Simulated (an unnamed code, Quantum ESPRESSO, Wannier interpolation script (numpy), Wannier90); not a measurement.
# free-standing triangular Re monolayer, spacing 2.74 A: intrinsic Hall effects, part 2 of 2

Aim: the intrinsic anomalous Hall and Nernst conductivities of free-standing triangular Re monolayer, spacing 2.74 A, and how far they are converged.

Quantum ESPRESSO and Wannier90; PBE, plane waves, spinors with spin–orbit coupling; Wannier interpolation.

So far. Step 2 (The state with spin–orbit coupling): The largest moment ends at 0.25 μB, far under the largest typed one.

**9. Sums over the zone**

Now the model is summed over the zone. Several meshes show the convergence; the finer ones use the symmetry of the state to skip equivalent points.

A script takes Wannier90's subspace and gauge as they are, with no iterations of its own, and reads the exact spin matrices. Pairs of states closer than 0.02 eV are damped in the spin and orbital sums (the key broadening serves the optics alone). Meshes are rounded to multiples of the Wannier mesh, and the results are averaged over the point group, which imposes its zeros and equalities. The key l_leaves_out drops the listed p shells from the orbital operator. The cell holds 14.0 Å along the normal, vacuum included. Logs give S/cm of that cell; tables and results give the sheet's conductance, and components with a current or field along the normal have no meaning. The axis is that of the majority spin, which the programs print as a positive magnetization.

Input file berry.in:

```
seed = w
model = wannier90
reduce_mesh = true
fermi_energy = -0.74251
temperature = 200
threads = 2
electrons = 7
moments = -0.000 0.000 0.248
meshes = 66 66 1  150 150 1  222 222 1
outer_window = -7.72 30.6
frozen_window = -7.72 2.26
l_leaves_out = 2  # p shells of the metals
broadening = 0.1
plane = -0.5 -0.5 -0.0  1 0 0  0 1 0
plane_points = 61
node_window = 0.2
node_mesh = 14
```

Command:

```console
python berry.py berry.in
```

The job ended after 5 s (2 threads of Arm Neoverse V2, shared host; peak memory 0.2 GiB; 8.1 s of CPU time).

Counting electrons on the dense mesh moves the Fermi energy by +54 meV from the typed one; the mesh and smearing of the self-consistent run and the miss of the model all enter. All sums of the script use the moved value.

The model follows the run's bands within 1.5 eV of the Fermi energy to 21 meV r.m.s. and 95 meV at worst, inside the 50 and 400 meV that were set as limits.

On the meshes from coarse to fine the Hall conductance at 200 K reads -0.306, -0.271 and -0.263 e²/h. The last step changes it by about 3 %.

On the meshes from coarse to fine the spin Hall component z:xy at 200 K reads 0.797, 0.799 and 0.793 (hbar/e) e²/h. The last step changes it by under 1 %, so at the Fermi energy the sum has settled for this model.

T = 200 K, mesh [222, 222, 1]. The anomalous Hall conductivity, xy by shift of the Fermi energy, zero at the neutral filling:

```
shift of the Fermi energy (eV)  anomalous Hall conductivity, xy (e²/h)
                         -1.50                                    1.55
                         -1.40                                   0.818
                         -1.30                                   -0.28
                         -1.20                                   0.364
                         -1.10                                  -0.185
                         -1.00                                  -0.175
                         -0.90                                  -0.453
                         -0.80                                  -0.704
                         -0.65                                  -0.304
                         -0.55                                  -0.227
                         -0.45                                  -0.331
                         -0.35                                  -0.609
                         -0.25                                  -0.704
                         -0.15                                  -0.852
                         -0.05                                   -1.44
                          0.00                                  -0.262
                          0.05                                    0.46
                          0.15                                    1.22
                          0.25                                    1.88
                          0.35                                    2.43
                          0.45                                    1.86
                          0.55                                   0.897
                          0.65                                   0.267
                          0.80                                  -0.139
                          0.90                                  -0.673
                          1.00                                  -0.619
                          1.10                                  -0.396
                          1.20                                  -0.514
                          1.30                                   -1.09
                          1.40                                  -0.331
                          1.50                                    2.94
```

T = 200 K, mesh [222, 222, 1]. Table of anomalous Nernst conductivity, xy by shift of the Fermi energy, zero at the neutral filling:

```
shift of the Fermi energy (eV)  anomalous Nernst conductivity, xy (nA/K)
                         -1.50                                      2.45
                         -1.40                                      1.75
                         -1.30                                     -2.38
                         -1.20                                     0.634
                         -1.10                                     0.636
                         -1.00                                    -0.073
                         -0.90                                     0.781
                         -0.80                                      0.22
                         -0.65                                    -0.491
                         -0.55                                     0.035
                         -0.45                                     0.445
                         -0.35                                     0.407
                         -0.25                                    -0.426
                         -0.15                                      2.23
                         -0.05                                     -3.70
                          0.00                                     -3.48
                          0.05                                     -2.18
                          0.15                                     -1.11
                          0.25                                     -1.36
                          0.35                                    -0.106
                          0.45                                      1.82
                          0.55                                      1.57
                          0.65                                     0.755
                          0.80                                     0.713
                          0.90                                     0.893
                          1.00                                    -0.701
                          1.10                                    -0.074
                          1.20                                     0.589
                          1.30                                      1.27
                          1.40                                     -5.41
                          1.50                                     -1.53
```

Bands and moments of 0 K. Anomalous Nernst conductivity, xy against T:

```
T (K)  anomalous Nernst conductivity, xy (nA/K)
   50                                    -0.777
  100                                     -1.61
  150                                     -2.59
  200                                     -3.48
  300                                     -4.58
  400                                     -5.01
  500                                     -5.16
```

T = 200 K, mesh [222, 222, 1]. Spin Hall conductivity, z:xy against shift of the Fermi energy, zero at the neutral filling:

```
shift of the Fermi energy (eV)  spin Hall conductivity, z:xy ((hbar/e) e²/h)
                         -1.50                                        -0.815
                         -1.40                                         -1.02
                         -1.35                                         -1.50
                         -1.25                                         -1.37
                         -1.20                                         -1.36
                         -1.10                                         -1.32
                         -1.00                                         -1.21
                         -0.95                                         -1.14
                         -0.85                                         -1.08
                         -0.75                                        -0.984
                         -0.70                                        -0.991
                         -0.60                                        -0.974
                         -0.55                                        -0.923
                         -0.45                                        -0.765
                         -0.35                                        -0.468
                         -0.30                                        -0.259
                         -0.20                                         0.288
                         -0.10                                         0.775
                         -0.05                                         0.833
                          0.00                                         0.793
                          0.05                                         0.753
                          0.10                                         0.755
                          0.20                                         0.906
                          0.30                                          1.10
                          0.35                                          1.14
                          0.45                                         0.855
                          0.55                                         0.493
                          0.60                                         0.358
                          0.70                                         0.108
                          0.75                                         -0.03
                          0.85                                        -0.407
                          0.95                                        -0.828
                          1.00                                        -0.807
                          1.10                                         -0.69
                          1.20                                        -0.697
                          1.25                                        -0.757
                          1.35                                        -0.964
                          1.40                                        -0.887
                          1.50                                        -0.817
```

The orbital current is built from atom-centred L of d and f shells and p of p-block atoms; its size, and at times its sign, hang on that choice and on the model.

T = 200 K, mesh [222, 222, 1]. Orbital Hall conductivity, z:xy against shift of the Fermi energy, zero at the neutral filling:

shift of the Fermi energy (eV), orbital Hall conductivity, z:xy ((hbar/e) e²/h) and a bar from the least value:
```
    -1.50       3.46 ###
    -1.40       3.52 ####
    -1.35       4.09 ##############
    -1.25       3.60 ######
    -1.20       3.38 ##
    -1.10       3.29 
    -1.00       3.28 
    -0.95       3.31 #
    -0.85       3.48 ###
    -0.75       3.60 ######
    -0.70       3.71 ########
    -0.60       3.95 ############
    -0.55       4.04 #############
    -0.45       4.21 ################
    -0.35       4.38 ###################
    -0.30       4.46 ####################
    -0.20       4.61 #######################
    -0.10       4.69 ########################
    -0.05       4.70 #########################
     0.00       4.70 #########################
     0.05       4.71 #########################
     0.10       4.72 #########################
     0.20       4.77 ##########################
     0.30       4.89 ############################
     0.35       4.96 #############################
     0.45       5.02 ##############################
     0.55       4.98 #############################
     0.60       4.96 #############################
     0.70       4.90 ############################
     0.75       4.87 ###########################
     0.85       4.85 ###########################
     0.95       4.88 ############################
     1.00       4.86 ###########################
     1.10       4.72 #########################
     1.20       4.61 #######################
     1.25       4.55 ######################
     1.35       4.46 ####################
     1.40       4.47 #####################
     1.50       4.69 ########################
```

Sign(Ω) log10(1 + |Ω|/Å²), Ω along z of the filled states over k along [1.0, 0.0, 0.0] and k along [0.0, 1.0, 0.0].

Ten even steps from '0' (-0.96) to '9' (1.16), each cell a mean:
```
444590000047544444582000095444
444571222222654444431112122444
555551334443235555541133321145
645422445554432345663123333136
012234444444444432210013333210
012454444444444444432101233210
012454444444544444454210011110
313454444576667544445432093256
742354444666554665444443185445
455234444656233356544443165444
445524444565344434664444245444
444542444466434443565444425544
444561344445653332656444432554
544581344444566455666444453247
652390234544445766675444454313
011110012454444445444444454210
012332101234444444444444454210
012333310012234444444444432210
631333321366543234455544224546
541123331145555532344433155555
444221211134444456222222175444
444590000285444445740000095444
```
Columns: k along [1.0, 0.0, 0.0] from -0.5 to 0.5; rows upwards: k along [0.0, 1.0, 0.0] from -0.5 to 0.5.

**10. Spin Hall conductivity by postw90**

postw90 gives one component by its own formula, as a check of size and sign.

Input file w.win:

```
(the same file with)
berry = true
berry_task = shc
shc_method = qiao
berry_kmesh = 66 66 1
shc_alpha = 1
shc_beta = 2
shc_gamma = 3
kubo_adpt_smr = false
kubo_smr_fixed_en_width = 0.02
fermi_energy_min = -1.7425
fermi_energy_max = 0.2575
fermi_energy_step = 0.1
```

Command:

```console
OMP_NUM_THREADS=1 mpirun -n 2 postw90.x w > shc.out
```

T = 0 K, mesh [66, 66, 1]. Spin Hall conductivity, z:xy against shift of the Fermi energy, zero at the Fermi energy typed for the model:

```
shift of the Fermi energy (eV)  spin Hall conductivity, z:xy ((hbar/e) e²/h)
                        -1.000                                         -1.26
                        -0.900                                         -1.05
                        -0.800                                         -1.14
                        -0.700                                        -0.955
                        -0.600                                        -0.938
                        -0.500                                        -0.955
                        -0.400                                        -0.705
                        -0.300                                        -0.451
                        -0.200                                        -0.047
                        -0.100                                          0.67
                         0.000                                         0.918
                         0.100                                         0.848
                         0.200                                         0.837
                         0.300                                          1.19
                         0.400                                          1.22
                         0.500                                         0.979
                         0.600                                         0.542
                         0.700                                         0.313
                         0.800                                        -0.019
                         0.900                                         -0.31
                         1.000                                        -0.857
```

The scan is centred on the Fermi energy typed for the model. At zero temperature and on this coarse mesh it is a rough check: at zero shift it gives 0.918 against 0.793 from the script's dense sum, whose Fermi energy is moved by +54 meV.

**11. By hand**

The log gives -72.6 S/cm for a cell 14.00 Å high. A sheet's conductance is that value times the height: -72.6 S/cm × 14.00×10⁻⁸ cm = -1.017×10⁻⁵ S. One quantum is e²/h = 3.874×10⁻⁵ S, so the sheet carries -0.263 e²/h, whatever the vacuum.

**12. What came out**

```
state                                                     : ferromagnetic
anomalous Hall conductivity at 200 K, σ_xy                : -0.263 e²/h
anomalous Nernst conductivity at 200 K, α_xy              : -3.48 nA/K
spin Hall conductivity z:xy (spin:current,field) at 200 K : 0.793 (hbar/e) e²/h
Wannier functions                                         : 18, miss along the path 21 meV r.m.s. near the Fermi energy
```

**Reading.** At 200 K the intrinsic Hall conductivity of the sheet is -0.263 e²/h. The spin Hall conductivity z:xy is 0.793 (hbar/e) e²/h. A shift of the Fermi energy by ±0.1 eV moves the largest component between -1.55 and 0.911 e²/h, so doping, disorder or another functional can change it much. The curve is so steep there that the model's miss of 21 meV alone stands for about 0.39 e²/h. The curvature on the map reaches about 110 Å². In the results only the spin Hall component with the spin along the moments is given; where spin–orbit splittings are small, it also hangs on the damping of close pairs (0.02 eV here). Only the intrinsic part is computed; wherever there are carriers, scattering adds side-jump and skew parts of either sign. The moments ended far under the typed ones, so the state and its Hall response may hang strongly on the settings. The atoms were not relaxed.

[Logs and program files are shortened in this print: banners, set-up blocks, solver, clock and traceback lines can be left out without a mark of their own.]

[Logs are printed without paths, hosts, clocks, repeated set-up lines and the standing remarks that a program may print on its own settings, such as how far it seeks lower states.]

[Hosts, paths, dates, database ids (printed as entryN), source tags and the programs' standing remarks are cut or masked in the printed files.]

[Where a cell is said to come from a database of computed structures, the database is the Materials Project.]

[Lattice constants of own cells that a recipe calls measured were typed without a cited source.]

[This study's Quantum ESPRESSO runs used version 7.5.]
